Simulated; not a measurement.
# Simulated STM of Ru(0001)-(2x1)-Br, hcp site, part 3 of 3

What would an STM show on Ru(0001)-(2x1)-Br, hcp site at several biases?

Plane-wave DFT, PBE, built-in PAW (the session's first sound run).

So far, work function, upper face (eV): step 2 (relaxing the slab) 4.26; step 3 (images and spectra) 4.28.

## 4. Another functional: hamiltonian.xc = "lda"

This step: plane-wave DFT, LDA, built-in PAW; Tersoff-Hamann images, but for the change named below.

The geometry is kept and the functional is LDA; other changes against the main runs: but for the change named below files.

File input.yaml:

```yaml
crystal:
  lattice:
    - [5.4, 0.0, 0.0]
    - [1.35, 2.3382685902, 0.0]
    - [0.0, 0.0, 25.6352504499]
  atoms:
    - { symbol: Ru, position: [0.33333333, 0.66666667, 0.3315746814] }
    - { symbol: Ru, position: [0.83333333, 0.66666667, 0.3315746814] }
    - { symbol: Ru, position: [0.0, 0.0, 0.4149910695] }
    - { symbol: Ru, position: [0.5, 0.0, 0.4149910695] }
    - { symbol: Ru, position: [0.3344817125, 0.6655182875, 0.4989668475] }
    - { symbol: Ru, position: [0.8326909901, 0.6673090099, 0.4993958518] }
    - { symbol: Ru, position: [0.0049218389, -0.0049218389, 0.579924861] }
    - { symbol: Ru, position: [0.5003298981, -0.0003298981, 0.5804349996] }
    - { symbol: Br, position: [0.2521382302, 0.7478617698, 0.6690389832] }
kpoints:
  mp_grid: { grid: [12, 24, 1] }
hamiltonian:
  xc: lda
scf:
  occupations: { method: fermi_dirac, width: 0.05 }
  convergence: { dr2_threshold: 1.0e-09 }
  n_extra_bands: 20
efield:
  axis: 3
  dipole_correction: true
  ramp_position: 0.97
  ramp_width: 0.06
output:
  band_densities: [{ e_range: [-1.0, 0] }, { e_range: [0, 1.0] }]
  write_potential: true
  write_density: true
  volumetric_format: npy
```

Started as:

```console
> dft run input.yaml --threads 4 --pin off --max-ram 6144MiB --backend cpu --events-out ev --progress --plain --runs-dir out
```

Numbers of over 12 decimals in the logs are rounded to 6 here.

The program printed:

```text
[...]
Crystal: 9 atoms, lattice volume = 323.687 Å³
Basis set: ecut = 420 eV, 6327 PW (Γ)
Bands: 88, of which v1, the nominal top of the filled ones, is band 68 counted from 1 (67 counted from 0)
Symmetry: 2 space group operations
[...]
k-points: 85 of 288 (time reversal used)
[...]
SCF iter   1: F=—  HF=-48756.297562 eV  |F-HF|=—  |Δ(HF+E_count)|=         —  Δρ=1.40e-2  dr2=4.96e0  ethr=1.77e-3  p=0.062 e·Å  D=3.48e-2 V/Å  ΔV_dip=-0.89 eV  dr2_dipole=1.11e0  V_vac-E_F(+/−)=4.16/5.05 eV  ⟨swp⟩=8.2  Hψ=34400  notcnv=0  defer=194
[...]
SCF iter  10: F=-48756.162612 eV  HF=-48756.162612 eV  |F-HF|=6.64e-9  |Δ(HF+E_count)|=   3.26e-8  Δρ=4.70e-7  dr2=8.39e-10  ethr=1.00e-12  p=0.056 e·Å  D=3.10e-2 V/Å  ΔV_dip=-0.80 eV  dr2_dipole=1.88e-12  V_vac-E_F(+/−)=4.54/5.33 eV  ⟨swp⟩=13.8  Hψ=34897  notcnv=0
SCF 1 converged in 10 iterations: F = -48756.162612 eV  dr2 = 8.39e-10
[...]
SCF converged after 10 iterations
Free energy (F): -48756.162612 eV
[...]
Internal energy: -48756.082001 eV  (E = F + TS)
E sigma→0 (E₀):  -48756.122306 eV
Entropy (-TS):   -0.080611 eV (-8.957 meV/atom)
Fermi energy:    5.422378 eV
Dipole field:    D = 0.031047 V/Å  (p = 0.055537 e·Å, saw-weighted, corrected)
Work function:   Φ+ = 4.5388 eV   Φ− = 5.3347 eV
[...]
--- Band table (eV; the first three rows and the last of 85) ---
  k-point 0: bands = [... 64 lower, 5.3599, 5.4167, 5.4977, 5.5247, 6.0734, 6.3212, 6.3367, 6.4176, ... 16 higher]
  k-point 1: bands = [... 64 lower, 5.2003, 5.3835, 5.4895, 5.5158, 5.7125, 6.2564, 6.3371, 6.3665, ... 16 higher]
  k-point 2: bands = [... 64 lower, 4.8894, 5.1084, 5.2511, 5.4474, 5.5814, 5.8386, 5.9413, 6.3344, ... 16 higher]
  k-point 84: bands = [... 64 lower, 4.7505, 4.7723, 5.4152, 5.5309, 5.7191, 6.0334, 6.3074, 6.5519, ... 16 higher]
--- Band densities, each state counted as filled ---
  window                                       electrons  max residual (eV)  cut levels
  e_range: [-1, 0]                              8.569444             4.7e-6           0
  e_range: [0, 1]                              11.159722             5.0e-4           0
```

Run time: 1.9 min. Hardware: 4 threads of Arm Neoverse V1, shared host; peak memory 2.6 GiB.

This step gave:

```yaml
energy_at_zero_smearing: -48756.1223 eV
work_function_upper_face: 4.539 eV
work_function_lower_face: 5.335 eV
dipole_along_the_normal: 0.05554 e·Å
decay_constant_at_minus_1_v: 1.317 Å⁻¹
decay_constant_at_plus_1_v: 1.147 Å⁻¹
step_between_the_vacuum_levels: -0.7959 eV
```

Tip height over the top atom over a1 and a2. Constant current at the density 3.006e-05 e/Å^3, sample bias -1 V.

Ten even steps from '0' (2.38 Å) to '9' (3.26 Å):
```
88999998765321002356
78999998765320001356
78999998765420001356
78999998875420001346
78999999875421001246
78999999876421001245
78899999876431001245
67899999876431001245
67899999876431001245
67889998876431111345
67889998876432112345
67888998876432112345
77888888776432112356
77888888776432112456
78888888765432112456
78888888765431112456
78899888765431112456
78999988765421112457
88999988765421012457
88999998765321012457
```
Columns: a1 from 0 to 0.95; rows upwards: a2 from 0 to 0.95.

Tip height over the top atom over a1 and a2. Constant current at the density 9.725e-05 e/Å^3, sample bias +1 V.

Ten even steps from '0' (2.49 Å) to '9' (3.24 Å):
```
78999998765431001346
78999998875431001246
78999999876431001245
78999999876431000235
67899999876431000235
67899999876531000135
67899999876532000134
67899999886542100134
57889999887542101234
56789999887542101234
56788999877542111234
66788898876543111235
67788888876543111345
67788888876543112345
67888888776542112345
77888888776542112346
77888888766432112346
78899888765432112346
78899988765432111346
78999998765431101346
```
Columns: a1 from 0 to 0.95; rows upwards: a2 from 0 to 0.95.

The work function comes to 4.54 eV, +0.26 eV from the first level.

## 5. Another functional: hamiltonian.xc = "rpbe"

This step: plane-wave DFT, RPBE, built-in PAW; Tersoff-Hamann images, but for the change named below.

The geometry is kept and the functional is RPBE; other changes against the main runs: but for the change named below files.

Changes to input.yaml since step 4:

```diff
@@ -18,3 +18,3 @@
 hamiltonian:
-  xc: lda
+  xc: rpbe
 scf:
```

The program printed:

```text
[...]
Crystal: 9 atoms, lattice volume = 323.687 Å³
Basis set: ecut = 420 eV, 6327 PW (Γ)
Bands: 88, of which v1, the nominal top of the filled ones, is band 68 counted from 1 (67 counted from 0)
Symmetry: 2 space group operations
[...]
k-points: 85 of 288 (time reversal used)
[...]
SCF iter   1: F=—  HF=-49874.303133 eV  |F-HF|=—  |Δ(HF+E_count)|=         —  Δρ=1.37e-2  dr2=4.73e0  ethr=1.77e-3  p=0.062 e·Å  D=3.48e-2 V/Å  ΔV_dip=-0.89 eV  dr2_dipole=1.04e0  V_vac-E_F(+/−)=3.84/4.74 eV  ⟨swp⟩=8.2  Hψ=33517  notcnv=0  defer=229
[...]
SCF iter  11: F=-49874.201292 eV  HF=-49874.201292 eV  |F-HF|=1.24e-10  |Δ(HF+E_count)|=   2.90e-9  Δρ=1.56e-7  dr2=2.39e-10  ethr=1.00e-12  p=0.042 e·Å  D=2.36e-2 V/Å  ΔV_dip=-0.60 eV  dr2_dipole=3.43e-12  V_vac-E_F(+/−)=4.19/4.79 eV  ⟨swp⟩=14.4  Hψ=27040  notcnv=0
SCF 1 converged in 11 iterations: F = -49874.201292 eV  dr2 = 2.39e-10
[...]
SCF converged after 11 iterations
Free energy (F): -49874.201292 eV
[...]
Internal energy: -49874.120915 eV  (E = F + TS)
E sigma→0 (E₀):  -49874.161103 eV
Entropy (-TS):   -0.080377 eV (-8.931 meV/atom)
Fermi energy:    5.846754 eV
Dipole field:    D = 0.023600 V/Å  (p = 0.042215 e·Å, saw-weighted, corrected)
Work function:   Φ+ = 4.1893 eV   Φ− = 4.7942 eV
[...]
--- Band table (eV; the first three rows and the last of 85) ---
  k-point 0: bands = [... 64 lower, 5.7754, 5.8688, 5.9133, 5.9374, 6.5227, 6.7296, 6.7457, 6.8327, ... 16 higher]
  k-point 1: bands = [... 64 lower, 5.6307, 5.8187, 5.9055, 5.9318, 6.1476, 6.6765, 6.7477, 6.7867, ... 16 higher]
  k-point 2: bands = [... 64 lower, 5.3236, 5.5388, 5.6837, 5.8627, 6.0070, 6.2681, 6.3695, 6.7434, ... 16 higher]
  k-point 84: bands = [... 64 lower, 5.1716, 5.1919, 5.8481, 5.9589, 6.1620, 6.4536, 6.7227, 6.9765, ... 16 higher]
--- Band densities, each state counted as filled ---
  window                                       electrons  max residual (eV)  cut levels
  e_range: [-1, 0]                              8.708333             6.0e-6           0
  e_range: [0, 1]                              11.201389             5.0e-4           0
```

The job ended after 1.9 min (4 threads; peak memory 2.6 GiB).

Numbers from this step:

* energy at zero smearing: -49874.1611 eV
* work function, upper face: 4.189 eV
* work function, lower face: 4.794 eV
* dipole along the normal: 0.04222 e·Å
* decay constant at -1 V: 1.266 Å⁻¹
* decay constant at +1 V: 1.090 Å⁻¹
* step between the vacuum levels: -0.6050 eV

Tip height over the top atom over a1 and a2. Constant current at the density 3.466e-05 e/Å^3, sample bias -1 V.

Ten even steps from '0' (2.31 Å) to '9' (3.27 Å):
```
88999998765421002457
88999998765421001356
78999998875421001356
78999999875421001346
78999999876421001246
78999999876431001246
78899999876431001245
67899999876531001245
67899999876532101245
67889999876532111345
67889998876532112345
67889998876532112346
77888988876532112456
77888888776532113456
78888888776432123456
78889888765432113456
78899988765432113457
88999988765431113457
88999988765421112457
88999998765421012457
```
Columns: a1 from 0 to 0.95; rows upwards: a2 from 0 to 0.95.

Tip height over the top atom over a1 and a2. Constant current at the density 1.161e-04 e/Å^3, sample bias +1 V.

Values in Å, 12 rows by 16 columns, each cell a mean:
```
3.06 3.14 3.20 3.22 3.21 3.17 3.11 3.03 2.91 2.79 2.66 2.56 2.55 2.64 2.79 2.93
3.05 3.14 3.20 3.23 3.23 3.20 3.14 3.06 2.93 2.79 2.66 2.55 2.52 2.61 2.76 2.90
3.02 3.12 3.19 3.23 3.24 3.21 3.16 3.08 2.95 2.82 2.67 2.54 2.50 2.58 2.72 2.87
2.99 3.09 3.17 3.22 3.24 3.22 3.17 3.10 2.98 2.85 2.70 2.57 2.51 2.57 2.70 2.84
2.97 3.07 3.14 3.20 3.22 3.21 3.18 3.11 3.00 2.87 2.73 2.59 2.53 2.58 2.70 2.82
2.95 3.04 3.12 3.17 3.20 3.20 3.17 3.11 3.01 2.89 2.75 2.62 2.56 2.61 2.71 2.82
2.95 3.03 3.10 3.14 3.17 3.17 3.15 3.10 3.01 2.90 2.77 2.65 2.60 2.64 2.74 2.84
2.97 3.04 3.09 3.13 3.15 3.15 3.13 3.08 2.99 2.89 2.77 2.66 2.62 2.67 2.77 2.87
3.00 3.06 3.10 3.13 3.14 3.13 3.10 3.06 2.97 2.87 2.76 2.66 2.63 2.69 2.80 2.90
3.03 3.09 3.13 3.15 3.14 3.12 3.08 3.03 2.94 2.85 2.74 2.65 2.63 2.70 2.82 2.93
3.05 3.12 3.16 3.17 3.16 3.13 3.08 3.01 2.92 2.82 2.71 2.62 2.61 2.70 2.82 2.94
3.06 3.14 3.18 3.20 3.18 3.15 3.09 3.01 2.90 2.80 2.69 2.60 2.58 2.68 2.81 2.94
```
Columns: a1 from 0 to 0.95; rows upwards: a2 from 0 to 0.95.

The work function comes to 4.19 eV, -0.09 eV from the first level.

## 6. A changed input

This step: plane-wave DFT, PBE, built-in PAW; Tersoff-Hamann images.

A run with a changed input: it repeats the earlier run that gave the images with kpoints.mp_grid.grid from [12, 24, 1] to [3, 6, 1]; its output block differs too.

Changes to input.yaml since step 5:

```diff
@@ -16,5 +16,5 @@
 kpoints:
-  mp_grid: { grid: [12, 24, 1] }
+  mp_grid: { grid: [3, 6, 1] }
 hamiltonian:
-  xc: rpbe
+  xc: pbe
 scf:
```

The program printed:

```text
[...]
Crystal: 9 atoms, lattice volume = 323.687 Å³
Basis set: ecut = 420 eV, 6327 PW (Γ)
Bands: 88, of which v1, the nominal top of the filled ones, is band 68 counted from 1 (67 counted from 0)
Symmetry: 2 space group operations
[...]
k-points: 8 of 18 (time reversal used)
[...]
SCF iter   1: F=—  HF=-49809.481807 eV  |F-HF|=—  |Δ(HF+E_count)|=         —  Δρ=1.53e-2  dr2=6.23e0  ethr=1.77e-3  p=0.062 e·Å  D=3.48e-2 V/Å  ΔV_dip=-0.89 eV  dr2_dipole=1.20e0  V_vac-E_F(+/−)=3.83/4.73 eV  ⟨swp⟩=8.0  Hψ=3122  notcnv=0  defer=16
[...]
SCF iter  11: F=-49809.321036 eV  HF=-49809.321036 eV  |F-HF|=1.10e-9  |Δ(HF+E_count)|=   1.03e-8  Δρ=3.46e-7  dr2=3.48e-10  ethr=1.00e-12  p=0.031 e·Å  D=1.76e-2 V/Å  ΔV_dip=-0.45 eV  dr2_dipole=5.86e-12  V_vac-E_F(+/−)=4.38/4.83 eV  ⟨swp⟩=14.6  Hψ=2588  notcnv=0
SCF 1 converged in 11 iterations: F = -49809.321036 eV  dr2 = 3.48e-10
[...]
SCF converged after 11 iterations
Free energy (F): -49809.321036 eV
[...]
Internal energy: -49809.255966 eV  (E = F + TS)
E sigma→0 (E₀):  -49809.288501 eV
Entropy (-TS):   -0.065070 eV (-7.230 meV/atom)
Fermi energy:    5.751569 eV
Dipole field:    D = 0.017582 V/Å  (p = 0.031450 e·Å, saw-weighted, corrected)
Work function:   Φ+ = 4.3840 eV   Φ− = 4.8347 eV
[...]
--- Band table (eV; the first three rows and the last of 8) ---
  k-point 0: bands = [... 64 lower, 5.6444, 5.7041, 5.7523, 5.7793, 6.3460, 6.5805, 6.5893, 6.7399, ... 16 higher]
  k-point 1: bands = [... 64 lower, 4.5218, 4.7018, 4.8626, 5.0218, 5.4287, 5.6190, 5.9682, 6.0441, ... 16 higher]
  k-point 2: bands = [... 64 lower, 5.3570, 5.4360, 5.9269, 6.0158, 6.0466, 6.2720, 6.3113, 6.5113, ... 16 higher]
  k-point 7: bands = [... 64 lower, 4.8795, 4.9984, 5.2228, 5.2539, 5.7030, 5.7801, 5.8960, 6.3169, ... 16 higher]
--- Band densities, each state counted as filled ---
  window                                       electrons  max residual (eV)  cut levels
  e_range: [-1, 0]                              8.000000             5.8e-6           0
  e_range: [0, 1]                              13.222222             1.9e-4           0
```

Wall time 11 s (4 threads); peak memory 0.9 GiB.

| quantity | this run | earlier run | difference |
| --- | --- | --- | --- |
| work function, upper face (eV) | 4.384 | 4.280 | 0.10 |
| work function, lower face (eV) | 4.835 | 4.968 | -0.13 |
| dipole along the normal (e·Å) | 0.03145 | 0.04801 | -0.017 |
| decay constant at -1 V (Å⁻¹) | 1.324 | 1.279 | 0.044 |
| corrugation at -1 V, setpoint from 3 Å (Å) | 0.9149 | 0.9665 | -0.052 |
| decay constant at +1 V (Å⁻¹) | 1.119 | 1.107 | 0.011 |
| corrugation at +1 V, setpoint from 3 Å (Å) | 0.6752 | 0.7612 | -0.086 |

What moves beyond 0.01 in its unit (for the dipole 0.5 % and 5e-5 e·Å, for corrugations under 0.1 Å a tenth of their size): dipole along the normal (-0.0166 e·Å), work function, lower face (-0.133 eV), work function, upper face (+0.104 eV), corrugation at +1 V, setpoint from 3 Å (-0.0859 Å) and corrugation at -1 V, setpoint from 3 Å (-0.0516 Å), among others.

The change shows in the results, which are not taken further.

## 7. The same run with other settings

An input spoilt on purpose, to show how the run answers: it repeats the earlier run that gave the images with efield.axis from 3 to 1, and scf.max_iter set to 75; its output block differs too.

Changes to input.yaml since step 6:

```diff
@@ -16,3 +16,3 @@
 kpoints:
-  mp_grid: { grid: [3, 6, 1] }
+  mp_grid: { grid: [12, 24, 1] }
 hamiltonian:
@@ -23,4 +23,5 @@
   n_extra_bands: 20
+  max_iter: 75
 efield:
-  axis: 3
+  axis: 1
   dipole_correction: true
```

The program printed:

```text
scf.n_extra_bands = 20 over 68 filled bands (N_el = 135.0): the run solves 88 bands
Engine: dft, aarch64-unknown-linux-gnu
Pseudopotentials: kind: paw
Pseudopotential: Ru, paw, valence charge 16, recommended cutoff 420 eV (normal), Ru.paw
Pseudopotential: Br, paw, valence charge 7, recommended cutoff 420 eV (normal), Br.paw
Functional definition: PBE
  parameter kappa = 0.804
  parameter beta = 0.066725
  exchange = pbe_x(kappa = kappa, mu = beta*pi^2/3)
  correlation = pbe_c(beta = beta)
Crystal: 9 atoms, lattice volume = 323.687 Å³
Basis set: ecut = 420 eV, 6327 PW (Γ)
Bands: 88, of which v1, the nominal top of the filled ones, is band 68 counted from 1 (67 counted from 0)
Symmetry: 2 space group operations
Space group: Pm (ITA 6), of the structure as read, at distance tolerance 6.9e-5 Å
k-points: 85 of 288 (time reversal used)
Non-local potential: Ru, projectors of the file, l = 0: 3, l = 1: 2, l = 2: 2, l = 3: 1
Non-local potential: Br, projectors of the file, l = 0: 2, l = 1: 2, l = 2: 2
PAW form: soft (Blöchl's): semilocal exchange-correlation on the pseudo side does not see the compensation charge
PAW one-centre angular grid: Ru, 590 points (default); XC on 64 Gauss nodes
PAW one-centre angular grid: Br, 110 points (default); XC on 64 Gauss nodes
Initial density: superposition of atomic densities (neutral atoms: chi_scale 0, normalization atom), corrected by the library's trained network
Initial wavefunctions: pseudopotential atomic-orbital guess
Functional: x = pbe(κ = 0.804, μ = 0.219515), c = pbe(β = 0.066725)
Error: efield: ion 2 (Ru) at fractional coordinate 0.0000 along the field axis lies inside the sawtooth ramp with 2 of the planes that the density is read on at each end, [0.9200, 0.0800] — the ramp must sit in vacuum (an ion there feels the fictitious reversed slope); set or move the ramp (efield.ramp_position / ramp_width) or move the geometry
```

It took 0.44 s on 4 threads; peak memory 1 GiB.

The input was rejected at the start.

The program's message: “Error: efield: ion 2 (Ru) at fractional coordinate 0.0000 along the field axis lies inside the sawtooth ramp with 2 of the planes that the density is read on at each end, [0.9200, 0.0800] — the ramp m …”

The fault put into the input: the field along an axis without vacuum.

## 8. Outcome

```yaml
work_function: 4.28 eV
filled_states_sample_bias_minus_0p3_v_setpoint_the_mean_density_at_3_a: corrugation 0.85 Å, highest over Br
filled_states_sample_bias_minus_0p3_v_setpoint_the_mean_density_at_4p5_a: corrugation 0.40 Å, highest over Br
filled_states_sample_bias_minus_1_v_setpoint_the_mean_density_at_3_a: corrugation 0.97 Å, highest over Br
filled_states_sample_bias_minus_1_v_setpoint_the_mean_density_at_4p5_a: corrugation 0.45 Å, highest over Br
filled_states_sample_bias_minus_2_v_setpoint_the_mean_density_at_3_a: corrugation 0.92 Å, highest over Br
filled_states_sample_bias_minus_2_v_setpoint_the_mean_density_at_4p5_a: corrugation 0.43 Å, highest over Br
empty_states_sample_bias_plus_0p3_v_setpoint_the_mean_density_at_3_a: corrugation 0.70 Å, highest over Br
empty_states_sample_bias_plus_0p3_v_setpoint_the_mean_density_at_4p5_a: corrugation 0.31 Å, highest over Br
empty_states_sample_bias_plus_1_v_setpoint_the_mean_density_at_3_a: corrugation 0.76 Å, highest over Br
empty_states_sample_bias_plus_1_v_setpoint_the_mean_density_at_4p5_a: corrugation 0.34 Å, highest over Br
empty_states_sample_bias_plus_2_v_setpoint_the_mean_density_at_3_a: corrugation 0.76 Å, highest over Br
empty_states_sample_bias_plus_2_v_setpoint_the_mean_density_at_4p5_a: corrugation 0.30 Å, highest over Br
```

What this shows: The bright spots lie over Br in the filled states and over Br in the empty states, with corrugations from 0.30 to 0.97 Å. Between 3 and 5 Å the density falls as exp(−2κz) with κ from 0.97 to 1.31 Å⁻¹, so the current drops by a factor of 6.9 to 14 per ångström. The Tersoff-Hamann model takes an s-wave tip and leaves out forces between tip and sample. The in-plane cell was held at the value typed in, not relaxed. Spin-orbit coupling is left out, which matters for the bands of elements this heavy.

[Logs are printed without paths, hosts, clocks, repeated set-up lines and the standing remarks that a program may print on its own settings, such as how far it seeks lower states.]

[Hosts, paths, dates, database ids (printed as entryN), source tags and the programs' standing remarks are cut or masked in the printed files.]
